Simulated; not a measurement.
# InP (honeycomb monolayer): band edges against the vacuum level, part 2 of 2

How far do hybrids and GW move each band edge of InP (honeycomb monolayer) on an absolute scale?

Density functionals and G0W0, plane waves, PAW, Coulomb interaction cut off across the vacuum. Known limits of the many-body steps: not at the basis limit; coarse mesh for a sheet; no spin-orbit coupling.

So far. Step 4 (HSE06, 3×3×1 mesh): The gap stands +0.92 eV against PBEsol. Step 5 (PBE0, 3×3×1 mesh): The gap stands +1.63 eV against PBEsol.

## 6. G0W0@PBEsol, 125 bands, 6×6×1 mesh

Now the one-shot GW correction: screening in the RPA, then the self-energy of the levels asked for. This step takes PAW set soft_1 files.

This step: G0W0 on PBEsol, plane waves, PAW; PAW set soft_1.

input.yaml

```yaml
crystal:
  lattice:
    - [4.1722798442, 0.0, 0.0]
    - [-2.0861399221, 3.6133003367, 0.0]
    - [0.0, 0.0, 24.2]
  atoms:
    - { symbol: In, position: [0.3333333333, 0.6666666667, 0.4901038385] }
    - { symbol: P, position: [0.6666666667, 0.3333333333, 0.5098961615] }
  periodic: [true, true, false]
kpoints:
  mp_grid: { grid: [6, 6, 1] }
hamiltonian:
  xc: pbesol
  pseudopotentials: { kind: paw, paw: { folder: soft_1 }, xc_functional: pbe }
scf:
  occupations: { method: fixed }
gw:
  n_empty_bands: 116
  ecut_chi: 27.0
  qp_bands: [v2, c2]
  qp_kpoints: band_edges
  screening: { model: contour_deformation }
```

Command:

```bash
$ dft run input.yaml --threads 8 --pin off --max-ram 17510MiB --backend cpu --events-out ev --progress --plain --runs-dir out
```

Numbers of over 12 decimals in the logs are rounded to 6 here.

Log:

```text
[...]
Crystal: 2 atoms, lattice volume = 364.832 Å³
Basis set: ecut = 420 eV, 7035 PW (Γ)
Bands: 13, of which v1, the nominal top of the filled ones, is band 9 counted from 1 (8 counted from 0)
Symmetry: 6 space group operations
[...]
k-points: 7 of 36 (time reversal used)
[...]
1    11     -1.4207    -4.6690    -2.7776    -8.0158  0.6884    -0.8454    -0.8515  root
[...]
6     8     -8.2214   -15.0138     2.7287   -12.0822  0.6230    -8.4275    -8.4242  root
     6     9     -5.2164   -14.3311     1.7755   -12.3449  0.6733    -5.4300    -5.4271  root
     6    10     -3.0543    -6.3779    -2.9596   -10.0509  0.7020    -2.2949    -2.3409  root
     6    11      0.2111    -3.7259    -3.2377    -7.3908  0.7351     0.6550     0.6383  root
[key lines of the parts left out:]
SCF converged after 9 iterations
Free energy (F): -6264.893569 eV
Fermi energy:    -5.216379 eV
```

Elapsed: 13 s, on 8 threads of Arm Neoverse V1, shared host; peak memory 1.6 GiB.

This step gave:

```yaml
bands_summed: 125
plane_waves_in_the_screening_matrix: 111
g0w0_gap_on_the_mesh: 2.280 eV
k_of_the_valence_top: 0, 0, 0
k_of_the_conduction_bottom: 0, 0, 0
starting_gap_on_the_mesh: 1.164 eV
least_direct_g0w0_gap_on_the_computed_points: 2.280 eV
```

The gap on the mesh goes from 1.16 eV to 2.28 eV, a correction of +1.12 eV, though a band edge has moved to another state.

## 7. G0W0@PBEsol, 337 bands, 6×6×1 mesh

Another rung: the empty bands reach about as high as the screening cutoff, so the two stay in balance.

Changes to input.yaml since step 6:

```diff
@@ -17,4 +17,4 @@
 gw:
-  n_empty_bands: 116
-  ecut_chi: 27.0
+  n_empty_bands: 328
+  ecut_chi: 54.0
   qp_bands: [v2, c2]
```

Log:

```text
[...]
Crystal: 2 atoms, lattice volume = 364.832 Å³
Basis set: ecut = 420 eV, 7035 PW (Γ)
Bands: 13, of which v1, the nominal top of the filled ones, is band 9 counted from 1 (8 counted from 0)
Symmetry: 6 space group operations
[...]
k-points: 7 of 36 (time reversal used)
[...]
1    11     -1.4207    -4.6690    -2.9440    -8.0158  0.6812    -1.0234    -1.0179  root
[...]
6     8     -8.2214   -15.0138     2.5195   -12.0822  0.6222    -8.6475    -8.6335  root
     6     9     -5.2164   -14.3311     1.5461   -12.3449  0.6662    -5.6708    -5.6564  root
     6    10     -3.0543    -6.3779    -3.1812   -10.0509  0.7006    -2.5443    -2.5625  root
     6    11      0.2111    -3.7259    -3.3547    -7.3908  0.7284     0.5278     0.5213  root
[key lines of the parts left out:]
SCF converged after 9 iterations
Free energy (F): -6264.893569 eV
Fermi energy:    -5.216379 eV
```

Wall time 64 s (8 threads); peak memory 4.8 GiB.

This step gave:

- bands summed: 337
- plane waves in the screening matrix: 347
- G0W0 gap on the mesh: 2.285 eV
- k of the valence top: 0.3333, 0.3333, 0
- k of the conduction bottom: 0, 0, 0
- starting gap on the mesh: 1.164 eV
- least direct G0W0 gap on the computed points: 2.359 eV

Against the run with 6×6×1 mesh, 116 empty bands, screening to 27 eV, PAW set soft_1 files, the gap moves by +0.005 eV.

## 8. G0W0@PBEsol, 716 bands, 6×6×1 mesh

Changes to input.yaml since step 7:

```diff
@@ -16,5 +16,6 @@
   occupations: { method: fixed }
+  convergence: { dr2_threshold: 1.0e-10 }
 gw:
-  n_empty_bands: 328
-  ecut_chi: 54.0
+  n_empty_bands: 707
+  ecut_chi: 90.0
   qp_bands: [v2, c2]
```

Log:

```text
[...]
Crystal: 2 atoms, lattice volume = 364.832 Å³
Basis set: ecut = 420 eV, 7035 PW (Γ)
Bands: 13, of which v1, the nominal top of the filled ones, is band 9 counted from 1 (8 counted from 0)
Symmetry: 6 space group operations
[...]
k-points: 7 of 36 (time reversal used)
[...]
1    11     -1.4207    -4.6689    -3.0482    -8.0157  0.7019    -1.1219    -1.1222  root
[...]
6     8     -8.2214   -15.0138     2.3766   -12.0822  0.6239    -8.8043    -8.7764  root
     6     9     -5.2164   -14.3311     1.3855   -12.3449  0.6629    -5.8466    -5.8170  root
     6    10     -3.0543    -6.3779    -3.3007   -10.0509  0.6999    -2.6725    -2.6821  root
     6    11      0.2111    -3.7259    -3.4172    -7.3907  0.7325     0.4674     0.4587  root
[key lines of the parts left out:]
SCF converged after 11 iterations
Free energy (F): -6264.893569 eV
Fermi energy:    -5.216368 eV
```

Elapsed: 5.5 min, on 8 threads; peak memory 14 GiB.

This step gave:

- bands summed: 716
- plane waves in the screening matrix: 739
- G0W0 gap on the mesh: 2.260 eV
- k of the valence top: 0.3333, 0.3333, 0
- k of the conduction bottom: 0, 0, 0
- starting gap on the mesh: 1.164 eV
- least direct G0W0 gap on the computed points: 2.396 eV

Against the run with 6×6×1 mesh, 328 empty bands, screening to 54 eV, PAW set soft_1 files, the gap moves by −0.02 eV.

## 9. Edges on one scale

Energies in eV below the vacuum level of the top face. Times are wall times on 8 threads of Arm Neoverse V1, shared host, good to a factor of about two.

```
                 level   mesh  ionisation potential  electron affinity  difference     time
                PBEsol  6×6×1                  5.69               4.52        1.16    1.9 s
                r2SCAN  6×6×1                  5.88               4.23        1.66    2.9 s
                 HSE06  3×3×1                  6.07               3.99        2.08    9.1 s
                  PBE0  3×3×1                  6.44               3.64        2.80    8.8 s
G0W0@PBEsol, 125 bands  6×6×1                  5.90               3.62        2.28     13 s
G0W0@PBEsol, 337 bands  6×6×1                  6.13               3.84        2.28     64 s
G0W0@PBEsol, 716 bands  6×6×1                  6.29               4.03        2.26  5.5 min
```

## 10. Summary of results

```yaml
pbesol: IP 5.69 eV, EA 4.52 eV
r2scan: IP 5.88 eV, EA 4.23 eV
hse06: IP 6.07 eV, EA 3.99 eV
pbe0: IP 6.44 eV, EA 3.64 eV
g0w0_pbesol_716_bands_short_of_the_band_limit: IP 6.29 eV, EA 4.03 eV
estimated_g0w0_limit: IP 6.43 eV, EA 4.19 eV
known_limits: not at the basis limit; coarse mesh for a sheet; no spin-orbit coupling
```

From 125 to 716 bands the ionisation potential grows by +0.39 eV while the gap changes by −0.02 eV. A line in one over the bands estimates limits of 6.43 eV and 4.19 eV; the pair below gives 6.26 eV for the first, so the estimate is still climbing and is likely low. Against PBEsol, G0W0 at that limit moves the valence edge by −0.74 eV and the conduction edge by +0.33 eV. The sheet has a dipole: the vacuum levels of its two faces differ (by 0.94 eV in one of the runs), so the bottom face's values shift. Absolute G0W0 levels, the valence edge above all, usually converge more slowly with bands than the gap, and all values hold for this one mesh. The mesh in the plane is coarse for a sheet; gap and any exciton binding can still move on denser ones. The many-body steps are scalar-relativistic: spin-orbit coupling is not in them.

[Paths, hosts, dates, memory and timing lines, banners, echoed tables and standing remarks are left out of the program output.]

[Logs are printed without paths, hosts, clocks, repeated set-up lines and the standing remarks that a program may print on its own settings, such as how far it seeks lower states.]

[Runs of the session that timed out or met a known fault of the program may be left out.]

[Cells called generated may have been cut or substituted from an entry of the Crystallography Open Database or the Materials Project.]

[Hosts, paths, dates, database ids (printed as entryN), source tags and the programs' standing remarks are cut or masked in the printed files.]
